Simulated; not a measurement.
# CsI (model cell, started as zinc blende): from the cell to its phonons

Aim: the vibrations of CsI (model cell, started as zinc blende), their spectra, and whether the structure is stable.

Program: an electronic-structure code. Level of theory: DFT PBEsol, scalar-relativistic, plane waves, norm-conserving pseudopotentials. Results are calculated unless marked as measured.

The structure was built from a prototype and need not be the compound's stable phase.

**1. Set-up**

Symmetry: F-43m, No. 216, cubic system. Conventional cell: a = 8.401 Å, b = 8.401 Å, c = 8.401 Å, α = 90.00°, β = 90.00°, γ = 90.00°. Nearest to Cs lie 4 I at 3.64 Å. Nearest to I lie 4 Cs at 3.64 Å. Farther neighbours and most contacts between anions are not listed.

**2. Bringing the structure to rest**

The cell and atoms are relaxed, since residual forces and stress would shift the frequencies.

input.yaml

```yaml
crystal:
  lattice:
    - [0.0, 4.20057, 4.20057]
    - [4.20057, 0.0, 4.20057]
    - [4.20057, 4.20057, 0.0]
  atoms:
    - { symbol: Cs, position: [0.0, 0.0, 0.0] }
    - { symbol: I, position: [0.25, 0.25, 0.25] }
kpoints:
  mp_grid: { grid: [4, 4, 4] }
hamiltonian:
  xc: pbesol
  pseudopotentials: { kind: nc }
scf:
  occupations: { method: gaussian, width: 0.02 }
output:
  forces: true
  stress: true
  eigenvalues: true
  write_density: true
  write_potential: true
  elf: true
  volumetric_format: npy
relax:
  adjacent_minimum: "off"
  f_tol: 0.005
  max_steps: 80
  cell: { stress_tol: 0.05 }
```

The run is started by

```
dft run input.yaml --threads 4 --pin off --max-ram 7168MiB --backend cpu --events-out ev --progress --plain --runs-dir out
```

Numbers of over 12 decimals in the logs are rounded to 6 here.

The log of the run:

```text
Engine: dft, x86_64-unknown-linux-gnu
Pseudopotentials: kind: nc
Pseudopotential: Cs, nc, valence charge 9, recommended cutoff 680.284656 eV (normal), Cs.nc.paw (PseudoDojo's, or run here from an input of PseudoDojo's: the run reads no file of this project's for it)
Pseudopotential: I, nc, valence charge 7, recommended cutoff 952.398519 eV (normal), I.nc.paw (PseudoDojo's, or run here from an input of PseudoDojo's: the run reads no file of this project's for it)
Functional definition: PBEsol
  exchange = pbesol_x
  correlation = pbesol_c
Crystal: 2 atoms, lattice volume = 148.236 Å³
Basis set: ecut = 952.398519 eV, 9841 PW (Γ), exchange–correlation on 120×120×120 points (8 copies of the dense FFT grid, shifted against one another)
Bands: 12, of which v1, the nominal top of the filled ones, is band 8 counted from 1 (7 counted from 0)
Symmetry: 24 space group operations
Space group: F-43m (ITA 216), of the structure as read, at distance tolerance 5.3e-5 Å
k-points: 8 of 64 (time reversal used)
Non-local potential: Cs, projectors of the file, l = 0: 2, l = 1: 2, l = 2: 2, l = 3: 2
Non-local potential: I, projectors of the file, l = 0: 2, l = 1: 2, l = 2: 2, l = 3: 2
Initial density: superposition of atomic densities (chi_scale 0.1, normalization cell, long waves kept (reshape's long-wave potential 0.00 eV rms))
Initial wavefunctions: pseudopotential atomic-orbital guess
Functional: x = pbesol(κ = 0.804, μ = 0.123457), c = pbesol(β = 0.046)
SCF iter   1: F=—  HF=-991.556773 eV  |F-HF|=—  |Δ(HF+E_count)|=         —  Δρ=1.45e-2  dr2=8.23e-1  ethr=3.10e-3  ⟨swp⟩=8.8  Hψ=827  notcnv=0
preconditioner: auto → none  [insulator: Δε(μ)=3.174 eV  Ē_g=10.421 eV  σ=0.020 eV  W_gap=1.00  n_scr=14 (ndim 8)  ℏωp=11.4 eV  f_vac=0.018  D(μ)=0.00/eV (n_scr^D=0)  ε∞_Penn≈2.2]
SCF iter   2: F=—  HF=-991.233684 eV  |F-HF|=—  |Δ(HF+E_count)|=   3.23e-1  Δρ=3.48e-3  dr2=6.00e-2  ethr=3.10e-3  ⟨swp⟩=3.0  Hψ=269  notcnv=0
SCF iter   3: F=—  HF=-991.244043 eV  |F-HF|=—  |Δ(HF+E_count)|=   1.04e-2  Δρ=1.61e-3  dr2=6.77e-3  ethr=3.75e-4  ⟨swp⟩=3.2  Hψ=196  notcnv=0
SCF iter   4: F=—  HF=-991.251677 eV  |F-HF|=—  |Δ(HF+E_count)|=   7.63e-3  Δρ=3.32e-4  dr2=3.82e-4  ethr=4.23e-5  ⟨swp⟩=4.1  Hψ=210  notcnv=0
SCF iter   5: F=—  HF=-991.252257 eV  |F-HF|=—  |Δ(HF+E_count)|=   5.80e-4  Δρ=5.47e-5  dr2=4.03e-6  ethr=2.39e-6  ⟨swp⟩=2.9  Hψ=191  notcnv=0
SCF iter   6: F=—  HF=-991.252212 eV  |F-HF|=—  |Δ(HF+E_count)|=   4.52e-5  Δρ=4.56e-6  dr2=3.44e-8  ethr=6.25e-10  ⟨swp⟩=14.8  Hψ=1120  notcnv=0
SCF iter   7: F=-991.252212 eV  HF=-991.252212 eV  |F-HF|=2.68e-9  |Δ(HF+E_count)|=   9.56e-9  Δρ=5.28e-7  dr2=3.67e-10  ethr=2.15e-10  ⟨swp⟩=8.0  Hψ=673  notcnv=0
SCF 1 converged in 7 iterations: F = -991.252212 eV  dr2 = 3.67e-10
relax step   1: F+E_penalty+E_count = -991.25221187 eV  Δ(F+E_penalty+E_count) = +0.000e0 eV  max|allowed force component| = 1.087e-16 eV/Å  Δτ_max = 0.0000 Å  P = +0.384 GPa  Ω = 148.236 Å³  (7 SCF iters, dr2 threshold 1.00e-7 eV, accepted)
Crystal: 2 atoms, lattice volume = 150.872 Å³
Basis set: ecut = 952.398519 eV, 10081 PW (Γ), exchange–correlation on 120×120×120 points (8 copies of the dense FFT grid, shifted against one another)
Initial density: handed on by an earlier stage of this run
Initial wavefunctions: those handed on with the density
iter 1 solved again at ethr=1.30e-6 eV; its pass at ethr=3.10e-3 eV (dr2=2.08e-4 eV) is discarded
SCF iter   1: F=—  HF=-991.257345 eV  |F-HF|=—  |Δ(HF+E_count)|=         —  Δρ=2.02e-4  dr2=2.08e-4  ethr=1.30e-6  ⟨swp⟩=2.9  Hψ=956  notcnv=0
preconditioner: auto → none  [insulator: Δε(μ)=3.881 eV  Ē_g=10.482 eV  σ=0.020 eV  W_gap=1.00  n_scr=14 (ndim 8)  ℏωp=11.3 eV  f_vac=0.284  D(μ)=0.00/eV (n_scr^D=0)  ε∞_Penn≈2.2]
SCF iter   2: F=—  HF=-991.257336 eV  |F-HF|=—  |Δ(HF+E_count)|=   9.58e-6  Δρ=9.70e-5  dr2=2.61e-5  ethr=1.30e-6  ⟨swp⟩=2.0  Hψ=167  notcnv=0
SCF iter   3: F=—  HF=-991.257304 eV  |F-HF|=—  |Δ(HF+E_count)|=   3.20e-5  Δρ=3.33e-5  dr2=2.80e-6  ethr=1.63e-7  ⟨swp⟩=2.0  Hψ=163  notcnv=0
SCF iter   4: F=-991.257309 eV  HF=-991.257309 eV  |F-HF|=1.72e-7  |Δ(HF+E_count)|=   5.31e-6  Δρ=5.15e-6  dr2=6.50e-8  ethr=1.25e-9  ⟨swp⟩=13.0  Hψ=1024  notcnv=0
SCF 2 converged in 4 iterations: F = -991.257309 eV  dr2 = 6.50e-8
relax step   2: F+E_penalty+E_count = -991.25730929 eV  Δ(F+E_penalty+E_count) = -5.097e-3 eV  max|allowed force component| = 4.510e-17 eV/Å  Δτ_max = 0.0000 Å  P = +0.245 GPa  Ω = 150.872 Å³  energy of the carried Pulay correction = -6.024e-5 eV  (4 SCF iters, dr2 threshold 2.00e-7 eV, accepted)
Crystal: 2 atoms, lattice volume = 155.742 Å³
Basis set: ecut = 952.398519 eV, 10417 PW (Γ), exchange–correlation on 120×120×120 points (8 copies of the dense FFT grid, shifted against one another)
iter 1 solved again at ethr=4.47e-6 eV; its pass at ethr=3.10e-3 eV (dr2=7.15e-4 eV) is discarded
SCF iter   1: F=—  HF=-991.261281 eV  |F-HF|=—  |Δ(HF+E_count)|=         —  Δρ=3.64e-4  dr2=7.14e-4  ethr=4.47e-6  ⟨swp⟩=3.1  Hψ=978  notcnv=0
preconditioner: auto → none  [insulator: Δε(μ)=3.863 eV  Ē_g=10.457 eV  σ=0.020 eV  W_gap=1.00  n_scr=14 (ndim 8)  ℏωp=11.1 eV  f_vac=0.294  D(μ)=0.00/eV (n_scr^D=0)  ε∞_Penn≈2.1]
SCF iter   2: F=—  HF=-991.261119 eV  |F-HF|=—  |Δ(HF+E_count)|=   1.62e-4  Δρ=1.73e-4  dr2=8.83e-5  ethr=4.47e-6  ⟨swp⟩=2.1  Hψ=179  notcnv=0
SCF iter   3: F=—  HF=-991.261130 eV  |F-HF|=—  |Δ(HF+E_count)|=   1.17e-5  Δρ=5.97e-5  dr2=9.36e-6  ethr=5.52e-7  ⟨swp⟩=2.0  Hψ=172  notcnv=0
SCF iter   4: F=—  HF=-991.261146 eV  |F-HF|=—  |Δ(HF+E_count)|=   1.60e-5  Δρ=8.45e-6  dr2=1.93e-7  ethr=5.85e-8  ⟨swp⟩=2.1  Hψ=149  notcnv=0
SCF iter   5: F=-991.261147 eV  HF=-991.261147 eV  |F-HF|=3.03e-8  |Δ(HF+E_count)|=   5.72e-7  Δρ=2.33e-6  dr2=8.79e-9  ethr=9.37e-10  ⟨swp⟩=15.0  Hψ=949  notcnv=0
SCF 3 converged in 5 iterations: F = -991.261147 eV  dr2 = 8.79e-9
relax step   3: F+E_penalty+E_count = -991.26114683 eV  Δ(F+E_penalty+E_count) = -3.838e-3 eV  max|allowed force component| = 6.881e-17 eV/Å  Δτ_max = 0.0000 Å  P = +0.021 GPa  Ω = 155.742 Å³  energy of the carried Pulay correction = -1.688e-4 eV  (5 SCF iters, dr2 threshold 1.50e-7 eV, accepted)
Basis set: ecut = 952.398519 eV, 10417 PW (Γ), exchange–correlation on 128×128×128 points (8 copies of the dense FFT grid, shifted against one another)
Initial wavefunctions: pseudopotential atomic-orbital guess (no wavefunctions were taken with the density)
iter 1 solved again at ethr=2.01e-8 eV; its pass at ethr=3.10e-3 eV (dr2=3.22e-6 eV) is discarded
SCF iter   1: F=—  HF=-991.261471 eV  |F-HF|=—  |Δ(HF+E_count)|=         —  Δρ=1.48e-5  dr2=2.65e-8  ethr=2.01e-8  ⟨swp⟩=5.9  Hψ=1293  notcnv=0
preconditioner: auto → none  [insulator: Δε(μ)=3.843 eV  Ē_g=10.454 eV  σ=0.020 eV  W_gap=1.00  n_scr=14 (ndim 8)  ℏωp=11.1 eV  f_vac=0.290  D(μ)=0.00/eV (n_scr^D=0)  ε∞_Penn≈2.1]
SCF iter   2: F=—  HF=-991.261416 eV  |F-HF|=—  |Δ(HF+E_count)|=   5.52e-5  Δρ=7.44e-6  dr2=5.70e-9  ethr=1.66e-10  ⟨swp⟩=2.1  Hψ=157  notcnv=0
SCF iter   3: F=—  HF=-991.261416 eV  |F-HF|=—  |Δ(HF+E_count)|=   2.43e-7  Δρ=6.17e-7  dr2=9.99e-11  ethr=3.56e-11  ⟨swp⟩=2.0  Hψ=153  notcnv=0
SCF iter   4: F=-991.261416 eV  HF=-991.261416 eV  |F-HF|=2.64e-11  |Δ(HF+E_count)|=   2.21e-9  Δρ=5.66e-8  dr2=5.43e-12  ethr=1.00e-12  ⟨swp⟩=11.6  Hψ=728  notcnv=0
SCF 4 converged in 4 iterations: F = -991.261416 eV  dr2 = 5.43e-12
relax step   4: F+E_penalty+E_count = -991.26141631 eV  Δ(F+E_penalty+E_count) = -2.695e-4 eV  max|allowed force component| = 6.534e-17 eV/Å  Δτ_max = 0.0000 Å  P = +0.026 GPa  Ω = 155.742 Å³  stress off target by 2.58e-2 GPa  SCF on the basis re-selected at this cell (its energy is not comparable with the rows above)  (4 SCF iters)
basis re-selected at this cell: Δ(F+E_penalty+E_count) = -2.695e-4 eV, ΔP = +0.005 GPa vs the last step (what re-selecting the basis moved, of the pressure what is left beyond the Pulay correction that the steps carried, after the strain that the cell walked since its last selection, with what the two solves' SCF thresholds leave and, on support functions, any second-order correction that the steps lacked; it is no measure of the basis error at this ecutwfc). The dense FFT grid was sized anew with the basis: this SCF ran on 64×64×64 points, the steps before it on 60×60×60, so part of this shift can come from that change (see relax.cell in the input reference). [rest of the remark cut]
WARN: The input density's exchange-correlation potential varies sharply where the density is thin. Do not read a vacuum level from v_tot or v_xc, or from such a field of the output density. On a cell that repeats whose density bears no net charge and no dipole along the vacuum's axis use v_es (v_loc + v_h of the components); under efield.dipole_correction with no amplitude use v_es + v_field, which holds any external [...]
SCF converged after 4 iterations
Free energy (F): -991.261416 eV
Harris-Foulkes:  -991.261416 eV  (|F-HF|=2.64e-11)
Internal energy: -991.261416 eV  (E = F + TS)
E sigma→0 (E₀):  -991.261416 eV
Fermi energy:    1.352024 eV
--- Per-component energies (eV) ---
  E_band       = -110.854443
  E_kinetic    = 227.066292
  E_local      = -692.886607  (includes V_loc(G=0)·N_el)
  E_nonlocal   = 144.547265
  E_hartree    = 212.097212
  E_xc         = -294.442964
  E_vxc        = -213.775842  (∫ρ·V_xc dr)
  E_ewald      = -587.642615
  E_smearing   = -0.000000  (= −TS)
  E_closure    = -0.000000  (closes the sum)
  Σ components = -991.261416   (vs F -991.261416, Δ=0.00e0)
--- Forces (eV/Å), atoms counted from 1 ---
  atom   1  Cs     0.00000000    -0.00000000    -0.00000000
  atom   2  I      0.00000000     0.00000000     0.00000000
  max |Σ_I F_I| component: 5.44e-17 eV/Å
--- Stress (GPa, compression-positive) ---
        0.025841       0.000000      -0.000000
        0.000000       0.025841       0.000000
       -0.000000       0.000000       0.025841
  P = ⅓ Tr σ = 0.0258 GPa (0.258 kbar)
--- Band table (eV; the first three rows and the last of 8) ---
  k-point 0: bands = [... 4 lower, -7.3559, -0.7439, -0.7439, -0.7439, 3.2733, 5.8261, 5.8261, 6.8918]
  k-point 1: bands = [... 4 lower, -7.3254, -0.8083, -0.7042, -0.7042, 3.9684, 5.6275, 5.6275, 6.4470]
  k-point 2: bands = [... 4 lower, -7.2970, -0.8360, -0.6656, -0.6656, 5.0106, 5.1408, 5.7686, 5.7686]
  k-point 7: bands = [... 4 lower, -7.2254, -0.8602, -0.6997, -0.5694, 4.5760, 5.0146, 6.3963, 6.5850]
--- Relaxed structure (3 steps of the walk, 3 accepted, 1 SCFs on fresh bases) ---
  F+E_penalty+E_count = -991.26141631 eV   max|allowed force component| = 6.534e-17 eV/Å   (the final SCF, on the basis selected at the relaxed cell)
  cell:  # Å, volume = 155.7421 Å³
    - [0, 4.270303, 4.270303]
    - [4.270303, 0, 4.270303]
    - [4.270303, 4.270303, 0]
  atoms:
    - { symbol: Cs, position: [0, 0, 0] }
    - { symbol: I, position: [0.250000, 0.250000, 0.250000] }
```

The job ended after 8.3 s (4 threads of Intel Xeon Platinum 8488C (Sapphire Rapids), shared host; peak memory 0.66 GiB; 29 s of CPU time).

The steps of the relaxation:

| step | energy less that of the first step (eV) | largest force component (eV/Å) | pressure (GPa) | volume (Å³) |
| --- | --- | --- | --- | --- |
| 1 | 0.0000 | 0.0000 | 0.38 | 148.24 |
| 2 | -0.0051 | 0.0000 | 0.24 | 150.87 |
| 3 | -0.0089 | 0.0000 | 0.02 | 155.74 |
| 4* | -0.0092 | 0.0000 | 0.03 | 155.74 |

Relaxation steps marked * repeat the geometry before them on a plane-wave basis chosen anew for their cell, so energy and pressure can jump there.

Forces are held to the 24 operations that the run works with; a distortion that breaks them can't arise in this run.

| conventional cell, symmetrised | before | after | change |
| --- | --- | --- | --- |
| a (Å) | 8.401 | 8.541 | +1.7 % |
| b (Å) | 8.401 | 8.541 | +1.7 % |
| c (Å) | 8.401 | 8.541 | +1.7 % |
| volume (Å³/atom) | 74.12 | 77.87 | +5.1 % |

Final coordinates:

```
Cs I
1.0
     0.00000    4.27030    4.27030
     4.27030    0.00000    4.27030
     4.27030    4.27030    0.00000
Cs I
1 1
Cartesian
  0.0000 0.0000 0.0000
  2.1352 2.1352 2.1352
```

Numbers from this step:

| Item | Value |
| --- | --- |
| pressure | 0.02584 GPa |
| gap on the k-mesh | 3.843 eV |
| volume per atom | 77.87 Å³ |
| direct gap on mesh | 4.017 eV |

ELF in the ac plane of a cell with a along [110], b along [-110] and c along [001] of the cube at fractional y = 0.000, with atoms of Cs and I within 0.2 Å of it. It is the smooth field of the valence electrons, not physical close to the nuclei.

Values, 13 rows by 16 columns, each cell a mean:
```
0.55 0.73 0.15 0.54 0.62 0.18 0.58 0.66 0.55 0.73 0.15 0.54 0.62 0.18 0.58 0.66
0.80 0.33 0.46 0.84 0.85 0.60 0.23 0.75 0.80 0.33 0.46 0.84 0.85 0.60 0.23 0.75
0.21 0.18 0.79 0.60 0.47 0.84 0.30 0.16 0.21 0.18 0.79 0.60 0.47 0.84 0.30 0.16
0.02 0.39 0.84 0.48 0.33 0.85 0.54 0.04 0.02 0.39 0.84 0.48 0.33 0.85 0.54 0.04
0.02 0.39 0.77 0.85 0.84 0.81 0.50 0.06 0.02 0.39 0.77 0.85 0.84 0.81 0.50 0.06
0.01 0.17 0.54 0.73 0.74 0.60 0.25 0.02 0.01 0.17 0.54 0.73 0.74 0.60 0.25 0.02
0.00 0.02 0.15 0.31 0.33 0.19 0.03 0.00 0.00 0.02 0.15 0.31 0.33 0.19 0.03 0.00
0.00 0.00 0.01 0.02 0.03 0.01 0.00 0.00 0.00 0.00 0.01 0.02 0.03 0.01 0.00 0.00
0.00 0.00 0.00 0.00 0.00 0.00 0.00 0.00 0.00 0.00 0.00 0.00 0.00 0.00 0.00 0.00
0.02 0.01 0.00 0.00 0.00 0.00 0.00 0.01 0.02 0.01 0.00 0.00 0.00 0.00 0.00 0.01
0.43 0.20 0.02 0.00 0.00 0.01 0.14 0.39 0.43 0.20 0.02 0.00 0.00 0.01 0.14 0.39
0.86 0.72 0.14 0.01 0.01 0.06 0.61 0.86 0.86 0.72 0.14 0.01 0.01 0.06 0.61 0.86
0.41 0.84 0.19 0.11 0.16 0.08 0.75 0.56 0.41 0.84 0.19 0.11 0.16 0.08 0.75 0.56
```
Columns run along a (12.1 Å), rows up along c (8.5 Å), edges of the conventional cell, whose origin can differ from the input's. Atoms in or near the plane, at fractional coordinates: Cs at (0.50, 0.00), Cs at (0.00, 0.00), I at (0.75, 0.75), I at (0.25, 0.75).

Valence density in the ac plane of a cell with a along [110], b along [-110] and c along [001] of the cube at fractional y = 0.000, with atoms of Cs and I within 0.2 Å of it. It is the smooth field of the valence electrons, not physical close to the nuclei.

Ten even steps from '0' (0.0 e/Å³) to '9' (1.1 e/Å³), each cell a mean:
```
2793100000000269427931000000002694
9962000111100148999620001111001489
7521012333210014675210123332100146
2110124555531001221101245555310012
0000135534642000000001355346420000
0000136301552000000001363015520000
0000135312552000000001353125520000
0000125555531000000001255555310000
0000012455320000000000124553200000
0000001222100000000000012221000000
0000000000000000000000000000000000
0000000000000000000000000000000000
0000000000000000000000000000000000
0000000000000000000000000000000000
0000000000000000000000000000000000
0000000000000000000000000000000000
0000000000000000000000000000000000
0000000000000000000000000000000000
0000000000000000000000000000000000
1000000000000000010000000000000000
4310000000000012343100000000000123
9841000000000026998410000000000269
6983000000000159769830000000001597
0694100000000279206941000000002792
```
Columns run along a (12.1 Å), rows up along c (8.5 Å), edges of the conventional cell, whose origin can differ from the input's. Atoms in or near the plane, at fractional coordinates: Cs at (0.50, 0.00), Cs at (0.00, 0.00), I at (0.75, 0.75), I at (0.25, 0.75).

Electrostatic potential energy in the ac plane of a cell with a along [110], b along [-110] and c along [001] of the cube at fractional y = 0.000, with atoms of Cs and I within 0.2 Å of it. With pseudopotentials it is smooth inside the atoms' cores, unlike the true potential.

Ten even steps from '0' (-86 eV) to '9' (6 eV), each cell a mean:
```
0058999999999973000589999999999730
2479999999999986324799999999999863
7889999989999998778899999899999987
9999998766899999999999987668999999
9999997312589999999999973125899999
9999986100379999999999861003799999
9999996200489999999999962004899999
9999998534789999999999985347899999
9999999878899999999999998788999999
9999999999999999999999999999999999
9999999999999999999999999999999999
9999999999999999999999999999999999
9999999999999999999999999999999999
9999999999999999999999999999999999
9999999999999999999999999999999999
9999999999999999999999999999999999
9999999999999999999999999999999999
9999999999999999999999999999999999
9999999999999999999999999999999999
9999999999999999999999999999999999
8899999999999999888999999999999998
5689999999999987556899999999999875
0268999999999984102689999999999841
0058999999999972000589999999999720
```
Columns run along a (12.1 Å; values clipped at the 3rd and 97th percentile), rows up along c (8.5 Å), edges of the conventional cell, whose origin can differ from the input's. Atoms in or near the plane, at fractional coordinates: Cs at (0.50, 0.00), Cs at (0.00, 0.00), I at (0.75, 0.75), I at (0.25, 0.75).

In this step the volume went from 74.12 to 77.87 Å³/atom.

(Part 1 of 3 ends here.)

[Logs are printed without paths, hosts, clocks, repeated set-up lines and the standing remarks that a program may print on its own settings, such as how far it seeks lower states.]

[Hosts, paths, dates, database ids (printed as entryN), source tags and the programs' standing remarks are cut or masked in the printed files.]
